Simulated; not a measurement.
# λ, α²F and ρ(T) of AlGaMo in the AlB2 type

Wanted: the electron–phonon coupling λ, α²F(ω) and the phonon-limited resistivity of AlGaMo in the AlB2 type, on meshes from cheap to dear.

Method: DFT PBE, scalar-relativistic, plane waves, PAW; PAW set soft_1.

The structure was built from a prototype and need not be the compound's stable phase.

**1. Starting point**

The structure is hexagonal, space group P-6m2 (No. 187). The conventional cell has a = 3.849 Å, b = 3.849 Å, c = 4.041 Å, α = 90.00°, β = 90.00°, γ = 120.00°. Nearest to Mo lie 6 Al at 3.00 Å and 6 Ga at 3.00 Å. Nearest to Al lie 3 Ga at 2.22 Å and 6 Mo at 3.00 Å. Nearest to Ga lie 3 Al at 2.22 Å and 6 Mo at 3.00 Å. Farther neighbours are not listed.

Coordinates:

```cif
data_structure
_symmetry_space_group_name_H-M 'P 1'
_symmetry_Int_Tables_number 1
_cell_length_a 3.8486
_cell_length_b 3.8486
_cell_length_c 4.0410
_cell_angle_alpha 90.000
_cell_angle_beta 90.000
_cell_angle_gamma 120.000
_cell_volume 51.84
loop_
_atom_site_label
_atom_site_type_symbol
_atom_site_fract_x
_atom_site_fract_y
_atom_site_fract_z
_atom_site_occupancy
Mo1 Mo 0.00000 0.00000 0.00000 1
Al2 Al 0.33333 0.66667 0.50000 1
Ga3 Ga 0.66667 0.33333 0.50000 1
```

**2. Relaxation**

The structure is brought to rest under this functional.

The input, input.yaml:

```yaml
crystal:
  lattice:
    - [3.8486, 0.0, 0.0]
    - [-1.9243, 3.33298, 0.0]
    - [0.0, 0.0, 4.04103]
  atoms:
    - { symbol: Mo, position: [0.0, 0.0, 0.0] }
    - { symbol: Al, position: [0.33333333, 0.66666667, 0.5] }
    - { symbol: Ga, position: [0.66666667, 0.33333333, 0.5] }
kpoints:
  mp_grid: { grid: [9, 9, 8] }
hamiltonian:
  xc: pbe
  pseudopotentials: { kind: paw, paw: { folder: soft_1 } }
scf:
  occupations: { method: gaussian, width: 0.1 }
output:
  forces: true
  stress: true
  eigenvalues: true
relax:
  adjacent_minimum: "off"
  f_tol: 0.005
  max_steps: 80
  cell: { stress_tol: 0.05 }
```

Command:

```sh
$ dft run input.yaml --threads 4 --pin off --max-ram 12288MiB --backend cpu --events-out ev --progress --plain --runs-dir out
```

Numbers of over 12 decimals in the logs are rounded to 6 here.

The log of the run:

```text
Engine: dft, aarch64-unknown-linux-gnu
Pseudopotentials: kind: paw
Pseudopotential: Mo, paw, valence charge 14, recommended cutoff 420 eV (normal), soft_1/Mo.paw
Pseudopotential: Al, paw, valence charge 3, recommended cutoff 420 eV (normal), soft_1/Al.paw
Pseudopotential: Ga, paw, valence charge 13, recommended cutoff 420 eV (normal), soft_1/Ga.paw
Functional definition: PBE
  parameter kappa = 0.804
  parameter beta = 0.066725
  exchange = pbe_x(kappa = kappa, mu = beta*pi^2/3)
  correlation = pbe_c(beta = beta)
Crystal: 3 atoms, lattice volume = 51.836 Å³
Basis set: ecut = 420 eV, 1021 PW (Γ), exchange–correlation on 54×54×60 points (8 copies of the dense FFT grid, shifted against one another)
Bands: 19, of which v1, the nominal top of the filled ones, is band 15 counted from 1 (14 counted from 0)
Symmetry: 12 space group operations
Space group: P-6m2 (ITA 187), of the structure as read, at distance tolerance 3.7e-5 Å
k-points: 60 of 648 (time reversal used)
Non-local potential: Mo, projectors of the file, l = 0: 3, l = 1: 2, l = 2: 2, l = 3: 1
Non-local potential: Al, projectors of the file, l = 0: 2, l = 1: 2, l = 2: 1
Non-local potential: Ga, projectors of the file, l = 0: 2, l = 1: 2, l = 2: 3, l = 3: 1
PAW form: soft (Blöchl's): semilocal exchange-correlation on the pseudo side does not see the compensation charge
PAW one-centre angular grid: Mo, 590 points (default); XC on 64 Gauss nodes
PAW one-centre angular grid: Al, 110 points (default); XC on 64 Gauss nodes
PAW one-centre angular grid: Ga, 590 points (default); XC on 64 Gauss nodes
Initial density: superposition of atomic densities (chi_scale 0.1, normalization cell, long waves kept (reshape's long-wave potential 0.00 eV rms))
Initial wavefunctions: pseudopotential atomic-orbital guess
Functional: x = pbe(κ = 0.804, μ = 0.219515), c = pbe(β = 0.066725)
SCF iter   1: F=—  HF=-9277.257493 eV  |F-HF|=—  |Δ(HF+E_count)|=         —  Δρ=1.23e-1  dr2=1.77e1  ethr=3.10e-3  ⟨swp⟩=5.2  Hψ=5436  notcnv=0
preconditioner: auto → Kerker (q_TF=auto, 2.491 Å⁻¹)  [metal: Δε(μ)=0.035 eV  Ē_g=12.053 eV  σ=0.100 eV  W_gap=0.19  n_scr=20 (ndim 8)  ℏωp=24.2 eV  f_vac=0.000  D(μ)=1.68/eV (n_scr^D=8)]
SCF iter   2: F=—  HF=-9274.109406 eV  |F-HF|=—  |Δ(HF+E_count)|=    3.15e0  Δρ=2.36e-2  dr2=3.10e-1  ethr=3.10e-3  ⟨swp⟩=3.0  Hψ=2915  notcnv=0  defer=2
SCF iter   3: F=—  HF=-9274.076311 eV  |F-HF|=—  |Δ(HF+E_count)|=   3.31e-2  Δρ=1.43e-2  dr2=6.42e-2  ethr=1.03e-3  ⟨swp⟩=2.1  Hψ=2447  notcnv=0
SCF iter   4: F=—  HF=-9274.081217 eV  |F-HF|=—  |Δ(HF+E_count)|=   4.91e-3  Δρ=4.87e-3  dr2=9.11e-3  ethr=2.14e-4  ⟨swp⟩=2.0  Hψ=2049  notcnv=0
SCF iter   5: F=—  HF=-9274.072785 eV  |F-HF|=—  |Δ(HF+E_count)|=   8.43e-3  Δρ=1.49e-3  dr2=1.50e-3  ethr=3.04e-5  ⟨swp⟩=2.0  Hψ=1685  notcnv=0
SCF iter   6: F=—  HF=-9274.072690 eV  |F-HF|=—  |Δ(HF+E_count)|=   9.54e-5  Δρ=7.35e-4  dr2=3.83e-4  ethr=4.98e-6  ⟨swp⟩=2.1  Hψ=1575  notcnv=0
SCF iter   7: F=—  HF=-9274.072619 eV  |F-HF|=—  |Δ(HF+E_count)|=   7.08e-5  Δρ=1.68e-4  dr2=2.35e-5  ethr=1.28e-6  ⟨swp⟩=2.0  Hψ=1250  notcnv=0
SCF iter   8: F=—  HF=-9274.072607 eV  |F-HF|=—  |Δ(HF+E_count)|=   1.17e-5  Δρ=4.60e-5  dr2=1.29e-6  ethr=7.84e-8  ⟨swp⟩=2.4  Hψ=1650  notcnv=0
SCF iter   9: F=—  HF=-9274.072607 eV  |F-HF|=—  |Δ(HF+E_count)|=   2.96e-9  Δρ=1.78e-5  dr2=2.64e-7  ethr=4.28e-9  ⟨swp⟩=2.4  Hψ=1967  notcnv=0
SCF iter  10: F=-9274.072607 eV  HF=-9274.072607 eV  |F-HF|=4.98e-9  |Δ(HF+E_count)|=   4.42e-8  Δρ=4.30e-6  dr2=1.05e-8  ethr=3.33e-10  ⟨swp⟩=4.0  Hψ=3606  notcnv=0
SCF 1 converged in 10 iterations: F = -9274.072607 eV  dr2 = 1.05e-8
  greatest PAW one-centre occupation: 0.999 electrons in one spin orbital (limit 2), on the Mo atom at site 0 (counted from 0), in its partial waves of l = 0
relax step   1: F+E_penalty+E_count = -9274.07260720 eV  Δ(F+E_penalty+E_count) = +0.000e0 eV  max|allowed force component| = 2.968e-17 eV/Å  Δτ_max = 0.0000 Å  P = -0.198 GPa  Ω = 51.836 Å³  (10 SCF iters, dr2 threshold 1.00e-7 eV, accepted)
Crystal: 3 atoms, lattice volume = 50.803 Å³
Initial density: handed on by an earlier stage of this run
Initial wavefunctions: those handed on with the density
iter 1 solved again at ethr=2.26e-4 eV; its pass at ethr=3.10e-3 eV (dr2=6.78e-2 eV) is discarded
SCF iter   1: F=—  HF=-9274.583061 eV  |F-HF|=—  |Δ(HF+E_count)|=         —  Δρ=1.29e-2  dr2=6.70e-2  ethr=2.26e-4  ⟨swp⟩=1.3  Hψ=7615  notcnv=0
preconditioner: auto → Kerker (q_TF=auto, 2.499 Å⁻¹)  [metal: Δε(μ)=0.005 eV  Ē_g=10.773 eV  σ=0.100 eV  W_gap=0.03  n_scr=20 (ndim 8)  ℏωp=24.4 eV  f_vac=0.000  D(μ)=4.61/eV (n_scr^D=58)]
SCF iter   2: F=—  HF=-9274.571904 eV  |F-HF|=—  |Δ(HF+E_count)|=   1.12e-2  Δρ=3.37e-3  dr2=3.62e-3  ethr=2.23e-4  ⟨swp⟩=1.1  Hψ=1164  notcnv=0
SCF iter   3: F=—  HF=-9274.571633 eV  |F-HF|=—  |Δ(HF+E_count)|=   2.71e-4  Δρ=1.71e-3  dr2=1.19e-3  ethr=1.21e-5  ⟨swp⟩=1.9  Hψ=1503  notcnv=0
SCF iter   4: F=—  HF=-9274.571554 eV  |F-HF|=—  |Δ(HF+E_count)|=   7.95e-5  Δρ=4.26e-4  dr2=9.69e-5  ethr=3.97e-6  ⟨swp⟩=2.2  Hψ=1789  notcnv=0
SCF iter   5: F=—  HF=-9274.571529 eV  |F-HF|=—  |Δ(HF+E_count)|=   2.49e-5  Δρ=1.94e-4  dr2=1.63e-5  ethr=3.23e-7  ⟨swp⟩=2.2  Hψ=1917  notcnv=0
SCF iter   6: F=—  HF=-9274.571524 eV  |F-HF|=—  |Δ(HF+E_count)|=   4.89e-6  Δρ=8.02e-5  dr2=2.34e-6  ethr=5.42e-8  ⟨swp⟩=2.8  Hψ=2149  notcnv=0
SCF iter   7: F=-9274.571523 eV  HF=-9274.571523 eV  |F-HF|=9.08e-9  |Δ(HF+E_count)|=   5.99e-7  Δρ=2.44e-5  dr2=2.44e-7  ethr=1.00e-9  ⟨swp⟩=5.1  Hψ=6418  notcnv=0
the search or the solves at the SCF's close seem to have found levels that the self-consistency loop had missed (the run counts 1). By its estimate they hold under 1e-12 electrons; where the run keeps them, the occupations were computed again with them
SCF 2 converged in 7 iterations: F = -9274.571523 eV  dr2 = 2.44e-7
relax step   2: F+E_penalty+E_count = -9274.57152330 eV  Δ(F+E_penalty+E_count) = -4.989e-1 eV  max|allowed force component| = 1.234e-17 eV/Å  Δτ_max = 0.0000 Å  P = -1.091 GPa  Ω = 50.803 Å³  energy of the carried Pulay correction = +2.396e-4 eV  (7 SCF iters, dr2 threshold 3.00e-7 eV, accepted)
Crystal: 3 atoms, lattice volume = 49.716 Å³
Basis set: ecut = 420 eV, 961 PW (Γ), exchange–correlation on 54×54×60 points (8 copies of the dense FFT grid, shifted against one another)
iter 1 solved again at ethr=2.30e-4 eV; its pass at ethr=3.10e-3 eV (dr2=6.89e-2 eV) is discarded
SCF iter   1: F=—  HF=-9275.081121 eV  |F-HF|=—  |Δ(HF+E_count)|=         —  Δρ=1.11e-2  dr2=6.81e-2  ethr=2.30e-4  ⟨swp⟩=1.8  Hψ=8124  notcnv=0
[...]
relax step   3: F+E_penalty+E_count = -9275.06709173 eV  Δ(F+E_penalty+E_count) = -4.956e-1 eV  max|allowed force component| = 2.949e-17 eV/Å  Δτ_max = 0.0000 Å  P = -2.042 GPa  Ω = 49.716 Å³  energy of the carried Pulay correction = +4.940e-4 eV  (6 SCF iters, dr2 threshold 3.00e-7 eV, accepted)
[... from here on, the SCF cycles and remarks between the steps are left out ...]
relax step   4: F+E_penalty+E_count = -9275.50984229 eV  Δ(F+E_penalty+E_count) = -4.428e-1 eV  max|allowed force component| = 1.523e-17 eV/Å  Δτ_max = 0.0000 Å  P = -1.342 GPa  Ω = 48.211 Å³  energy of the carried Pulay correction = +8.417e-4 eV  (6 SCF iters, dr2 threshold 3.00e-7 eV, accepted)
relax step   5: F+E_penalty+E_count = -9275.85148499 eV  Δ(F+E_penalty+E_count) = -3.416e-1 eV  max|allowed force component| = 8.674e-18 eV/Å  Δτ_max = 0.0000 Å  P = +0.162 GPa  Ω = 46.760 Å³  energy of the carried Pulay correction = +1.187e-3 eV  (6 SCF iters, dr2 threshold 3.00e-7 eV, accepted)
relax step   6: F+E_penalty+E_count = -9276.17401279 eV  Δ(F+E_penalty+E_count) = -3.225e-1 eV  max|allowed force component| = 1.349e-17 eV/Å  Δτ_max = 0.0000 Å  P = +0.757 GPa  Ω = 45.755 Å³  energy of the carried Pulay correction = +1.442e-3 eV  (7 SCF iters, dr2 threshold 3.00e-7 eV, accepted)
relax step   7: F+E_penalty+E_count = -9276.49070056 eV  Δ(F+E_penalty+E_count) = -3.167e-1 eV  max|allowed force component| = 9.926e-18 eV/Å  Δτ_max = 0.0000 Å  P = +3.231 GPa  Ω = 44.592 Å³  energy of the carried Pulay correction = +1.739e-3 eV  (6 SCF iters, dr2 threshold 3.00e-7 eV, accepted)
relax step   8: F+E_penalty+E_count = -9276.67652196 eV  Δ(F+E_penalty+E_count) = -1.858e-1 eV  max|allowed force component| = 6.149e-17 eV/Å  Δτ_max = 0.0000 Å  P = +6.421 GPa  Ω = 43.776 Å³  energy of the carried Pulay correction = +1.962e-3 eV  (6 SCF iters, dr2 threshold 3.00e-7 eV, accepted)
relax step   9: F+E_penalty+E_count = -9276.70509519 eV  Δ(F+E_penalty+E_count) = -2.857e-2 eV  max|allowed force component| = 6.939e-18 eV/Å  Δτ_max = 0.0000 Å  P = -1.757 GPa  Ω = 45.941 Å³  energy of the carried Pulay correction = +1.463e-3 eV  (6 SCF iters, dr2 threshold 3.00e-7 eV, accepted)
relax step  10: F+E_penalty+E_count = -9276.70862899 eV  Δ(F+E_penalty+E_count) = -3.534e-3 eV  max|allowed force component| = 4.915e-18 eV/Å  Δτ_max = 0.0000 Å  P = -0.135 GPa  Ω = 45.479 Å³  energy of the carried Pulay correction = +1.569e-3 eV  (6 SCF iters, dr2 threshold 3.00e-7 eV, accepted)
relax step  11: F+E_penalty+E_count = -9276.70866511 eV  Δ(F+E_penalty+E_count) = -3.611e-5 eV  max|allowed force component| = 1.927e-17 eV/Å  Δτ_max = 0.0000 Å  P = -0.003 GPa  Ω = 45.439 Å³  energy of the carried Pulay correction = +1.578e-3 eV  (6 SCF iters, dr2 threshold 8.58e-8 eV, accepted)
relax step  12: F+E_penalty+E_count = -9276.71764498 eV  Δ(F+E_penalty+E_count) = -8.980e-3 eV  max|allowed force component| = 1.966e-17 eV/Å  Δτ_max = 0.0000 Å  P = +0.374 GPa  Ω = 45.439 Å³  stress off target by 5.62e-1 GPa  SCF on the basis re-selected at this cell (its energy is not comparable with the rows above)  (7 SCF iters)
relax step  13: F+E_penalty+E_count = -9276.71789714 eV  Δ(F+E_penalty+E_count) = -2.522e-4 eV  max|allowed force component| = 9.926e-18 eV/Å  Δτ_max = 0.0000 Å  P = +0.025 GPa  Ω = 45.556 Å³  energy of the carried Pulay correction = -3.318e-5 eV  (6 SCF iters, dr2 threshold 3.00e-7 eV, accepted)
iter 1 solved again at ethr=1.93e-8 eV; its pass at ethr=3.10e-3 eV (dr2=5.79e-6 eV) is discarded
SCF iter   1: F=—  HF=-9276.717906 eV  |F-HF|=—  |Δ(HF+E_count)|=         —  Δρ=1.83e-4  dr2=3.16e-7  ethr=1.93e-8  ⟨swp⟩=3.2  Hψ=8454  notcnv=0
preconditioner: auto → none  [metal: Δε(μ)=0.005 eV  Ē_g=11.336 eV  σ=0.100 eV  W_gap=0.03  n_scr=8 (ndim 8)  ℏωp=25.8 eV  f_vac=0.000  D(μ)=2.04/eV (n_scr^D=26)]
SCF iter   2: F=—  HF=-9276.717925 eV  |F-HF|=—  |Δ(HF+E_count)|=   1.87e-5  Δρ=9.15e-5  dr2=8.06e-8  ethr=1.05e-9  ⟨swp⟩=2.1  Hψ=1330  notcnv=0
SCF iter   3: F=—  HF=-9276.717934 eV  |F-HF|=—  |Δ(HF+E_count)|=   8.54e-6  Δρ=3.79e-6  dr2=5.13e-9  ethr=2.69e-10  ⟨swp⟩=2.0  Hψ=1748  notcnv=0
SCF iter   4: F=—  HF=-9276.717934 eV  |F-HF|=—  |Δ(HF+E_count)|=   1.12e-9  Δρ=4.68e-7  dr2=1.54e-10  ethr=1.71e-11  ⟨swp⟩=2.0  Hψ=1778  notcnv=0
iter 5 did not close the SCF: its close was put off for the readings that it lacked (scf_convergence_deferred on its scf_iter line)
SCF iter   5: F=-9276.717934 eV  HF=-9276.717934 eV  |F-HF|=1.46e-11  |Δ(HF+E_count)|=  9.09e-12  Δρ=2.00e-7  dr2=2.77e-11  ethr=1.00e-12  ⟨swp⟩=1.1  Hψ=1222  notcnv=0
SCF iter   6: F=-9276.717934 eV  HF=-9276.717934 eV  |F-HF|=1.82e-12  |Δ(HF+E_count)|=  1.82e-12  Δρ=2.93e-8  dr2=2.39e-13  ethr=1.00e-12  ⟨swp⟩=4.0  Hψ=4700  notcnv=0
SCF 14 converged in 6 iterations: F = -9276.717934 eV  dr2 = 2.39e-13
relax step  14: F+E_penalty+E_count = -9276.71793358 eV  Δ(F+E_penalty+E_count) = -3.645e-5 eV  max|allowed force component| = 9.926e-18 eV/Å  Δτ_max = 0.0000 Å  P = +0.025 GPa  Ω = 45.556 Å³  stress off target by 4.41e-2 GPa  SCF on the basis re-selected at this cell (its energy is not comparable with the rows above)  (6 SCF iters)
basis re-selected at this cell: Δ(F+E_penalty+E_count) = -3.645e-5 eV, ΔP = +0.000 GPa vs the last step (what re-selecting the basis moved, of the pressure what is left beyond the Pulay correction that the steps carried, after the strain that the cell walked since its last selection, with what the two solves' SCF thresholds leave and, on support functions, any second-order correction that the steps lacked; it is no m [...]
SCF converged after 6 iterations
Free energy (F): -9276.717934 eV
Harris-Foulkes:  -9276.717934 eV  (|F-HF|=1.82e-12)
Internal energy: -9276.707719 eV  (E = F + TS)
E sigma→0 (E₀):  -9276.712826 eV
Entropy (-TS):   -0.010215 eV (-3.405 meV/atom)
Fermi energy:    14.438030 eV
--- Per-component energies (eV) ---
  E_band       = -95.242474
  E_kinetic    = 558.678814
  E_local      = -2426.813778  (includes V_loc(G=0)·N_el)
  E_nonlocal   = 67.025317
  E_hartree    = 1291.613617
  E_xc         = -278.120937
  E_vxc        = -306.133799  (∫ρ·V_xc dr)
  E_paw        = -5673.527034  (= ΣΔE_a)
  E_vpaw       = -571.226113  (= ΣTr[D̂ρ^β])
  E_aug_tail   = -0.000163  (compensation charges beyond the density's cutoff)
  E_ewald      = -2815.563556
  E_smearing   = -0.010215  (= −TS)
  E_closure    = 0.000000  (closes the sum)
  Σ components = -9276.717934   (vs F -9276.717934, Δ=0.00e0)
--- Forces (eV/Å), atoms counted from 1 ---
  atom   1  Mo    -0.00000000     0.00000000     0.00000000
  atom   2  Al    -0.00000000     0.00000000    -0.00000000
  atom   3  Ga     0.00000000     0.00000000    -0.00000000
  max |Σ_I F_I| component: 1.27e-17 eV/Å
--- Stress (GPa, compression-positive) ---
        0.044147       0.000000       0.000000
       -0.000000       0.044147      -0.000000
        0.000000      -0.000000      -0.012440
  P = ⅓ Tr σ = 0.0253 GPa (0.253 kbar)
--- Band table (eV; the first three rows and the last of 60) ---
  k-point 0: bands = [... 11 lower, 10.1824, 11.1870, 12.6824, 15.3762, 15.3762, 16.2147, 16.2147, 18.7381]
  k-point 1: bands = [... 11 lower, 10.4688, 11.7480, 12.9661, 14.0940, 14.0940, 17.4758, 17.4758, 18.6459]
  k-point 2: bands = [... 11 lower, 11.2892, 12.5261, 12.6786, 12.6786, 13.8785, 17.0607, 17.9464, 17.9464]
  k-point 59: bands = [... 11 lower, 11.0505, 11.3892, 12.9746, 14.1488, 15.0987, 15.3726, 15.7685, 16.4756]
--- Relaxed structure (12 steps of the walk, 12 accepted, 2 SCFs on fresh bases) ---
  F+E_penalty+E_count = -9276.71793358 eV   max|allowed force component| = 9.926e-18 eV/Å   (the final SCF, on the basis selected at the relaxed cell)
  cell:  # Å, volume = 45.5560 Å³
    - [4.413201, 0, 1.3169334618017997e-17]
    - [-2.206601, 3.821944, -6.5846673090089954e-18]
    - [1.382781248631576e-17, 0, 2.700896]
  atoms:
    - { symbol: Mo, position: [0, 0, 0] }
    - { symbol: Al, position: [0.333333, 0.666667, 0.5] }
    - { symbol: Ga, position: [0.666667, 0.333333, 0.5] }
```

Elapsed: 25 s, on 4 threads of Arm Neoverse V2, shared host; peak memory 0.44 GiB; 93 s of CPU time.

The steps of the relaxation:

| step | energy less that of the first step (eV) | largest force component (eV/Å) | pressure (GPa) | volume (Å³) |
| --- | --- | --- | --- | --- |
| 1 | 0.0000 | 0.0000 | -0.20 | 51.84 |
| 2 | -0.4989 | 0.0000 | -1.09 | 50.80 |
| 3 | -0.9945 | 0.0000 | -2.04 | 49.72 |
| 4 | -1.4372 | 0.0000 | -1.34 | 48.21 |
| 5 | -1.7789 | 0.0000 | 0.16 | 46.76 |
| 6 | -2.1014 | 0.0000 | 0.76 | 45.75 |
| 7 | -2.4181 | 0.0000 | 3.23 | 44.59 |
| 8 | -2.6039 | 0.0000 | 6.42 | 43.78 |
| 9 | -2.6325 | 0.0000 | -1.76 | 45.94 |
| 10 | -2.6360 | 0.0000 | -0.14 | 45.48 |
| 11 | -2.6361 | 0.0000 | 0.00 | 45.44 |
| 12* | -2.6450 | 0.0000 | 0.37 | 45.44 |
| 13 | -2.6453 | 0.0000 | 0.03 | 45.56 |
| 14* | -2.6453 | 0.0000 | 0.03 | 45.56 |

Relaxation steps marked * repeat the geometry before them on a plane-wave basis chosen anew for their cell, so energy and pressure can jump there.

Forces are held to the 12 operations that the run works with; a distortion that breaks them can't arise in this run.

| cell as run | before | after | change |
| --- | --- | --- | --- |
| a (Å) | 3.849 | 4.413 | +14.7 % |
| b (Å) | 3.849 | 4.413 | +14.7 % |
| c (Å) | 4.041 | 2.701 | -33.2 % |
| volume (Å³/atom) | 17.28 | 15.19 | -12.1 % |

The relaxed structure:

```xyz
3
Lattice="4.4132 0.0000 0.0000 -2.2066 3.8219 0.0000 0.0000 0.0000 2.7009" Properties=species:S:1:pos:R:3 pbc="T T T"
Mo    0.0000    0.0000    0.0000
Al    0.0000    2.5480    1.3504
Ga    2.2066    1.2740    1.3504
```

This step gave:

- pressure: 0.02528 GPa
- volume per atom: 15.19 Å³/atom
- metallic on mesh: yes
- gap on the k-mesh: 0 eV

The largest force is now zero by symmetry and the largest stress component 0.044 GPa.

**3. Relaxing cell and atoms**

The cell moved far, so the relaxation is started again from the new cell to confirm it.

input.yaml, the sections that differ from step 2:

```yaml
crystal:
  lattice:
    - [4.4132010535, 0.0, 0.0]
    - [-2.2066005267, 3.8219442243, 0.0]
    - [0.0, 0.0, 2.7008959877]
  atoms:
    - { symbol: Mo, position: [0.0, 0.0, 0.0] }
    - { symbol: Al, position: [0.3333333333, 0.6666666667, 0.5] }
    - { symbol: Ga, position: [0.6666666667, 0.3333333333, 0.5] }
kpoints:
  mp_grid: { grid: [9, 9, 12] }
# hamiltonian, scf, output, relax: as in step 2
```

The log of the run:

```text
[the first part of the log is left out]
  E_vxc        = -306.091136  (∫ρ·V_xc dr)
  E_paw        = -5673.430957  (= ΣΔE_a)
  E_vpaw       = -571.062144  (= ΣTr[D̂ρ^β])
  E_aug_tail   = -0.000167  (compensation charges beyond the density's cutoff)
  E_ewald      = -2812.961277
  E_smearing   = -0.011390  (= −TS)
  E_closure    = 0.000000  (closes the sum)
  Σ components = -9276.704071   (vs F -9276.704071, Δ=0.00e0)
[...]
--- Stress (GPa, compression-positive) ---
       -0.009974       0.000000      -0.000000
        0.000000      -0.009974      -0.000000
       -0.000000      -0.000000      -0.022215
  P = ⅓ Tr σ = -0.0141 GPa (-0.141 kbar)
--- Band table (eV; the first three rows and the last of 84) ---
[...]
--- Relaxed structure (3 steps of the walk, 3 accepted, 1 SCFs on fresh bases) ---
[...]
cell:  # Å, volume = 45.6377 Å³
    - [4.422082, -2.892570919285703e-11, 0.0]
    - [-2.211041, 3.829636, 0.0]
    - [0.0, 0.0, 2.694880]
  atoms:
    - { symbol: Mo, position: [0, 0, 0.0] }
    - { symbol: Al, position: [0.333333, 0.666667, 0.500000] }
    - { symbol: Ga, position: [0.666667, 0.333333, 0.500000] }
```

Run time: 7.7 s. Hardware: 4 threads; peak memory 0.44 GiB; 29 s of CPU time.

The steps of the relaxation:

| step | energy less that of the first step (eV) | largest force component (eV/Å) | pressure (GPa) | volume (Å³) |
| --- | --- | --- | --- | --- |
| 1 | 0.0000 | 0.0000 | 0.18 | 45.56 |
| 2 | -0.0004 | 0.0000 | 0.04 | 45.62 |
| 3 | -0.0004 | 0.0000 | -0.01 | 45.64 |
| 4 | -0.0004 | 0.0000 | -0.01 | 45.64 |

The log counts 1 steps on a newly chosen plane-wave basis, not all of them marked here; energy and pressure can jump at such steps.

| conventional cell, symmetrised | before | after | change |
| --- | --- | --- | --- |
| a (Å) | 4.413 | 4.422 | +0.2 % |
| b (Å) | 4.413 | 4.422 | +0.2 % |
| c (Å) | 2.701 | 2.695 | -0.2 % |
| volume (Å³/atom) | 15.19 | 15.21 | +0.2 % |

The relaxed structure:

```cif
data_structure
_symmetry_space_group_name_H-M 'P 1'
_symmetry_Int_Tables_number 1
_cell_length_a 4.4221
_cell_length_b 4.4221
_cell_length_c 2.6949
_cell_angle_alpha 90.000
_cell_angle_beta 90.000
_cell_angle_gamma 120.000
_cell_volume 45.64
loop_
_atom_site_label
_atom_site_type_symbol
_atom_site_fract_x
_atom_site_fract_y
_atom_site_fract_z
_atom_site_occupancy
Mo1 Mo 0.00000 0.00000 0.00000 1
Al2 Al 0.33333 0.66667 0.50000 1
Ga3 Ga 0.66667 0.33333 0.50000 1
```

This step gave:

```
pressure        : -0.01405 GPa
volume per atom : 15.21 Å³/atom
```

The largest force is now zero by symmetry and the largest stress component 0.022 GPa.

(Continued in part 2 of 4.)

[Logs are printed without paths, hosts, clocks, repeated set-up lines and the standing remarks that a program may print on its own settings, such as how far it seeks lower states.]

[Hosts, paths, dates, database ids (printed as entryN), source tags and the programs' standing remarks are cut or masked in the printed files.]
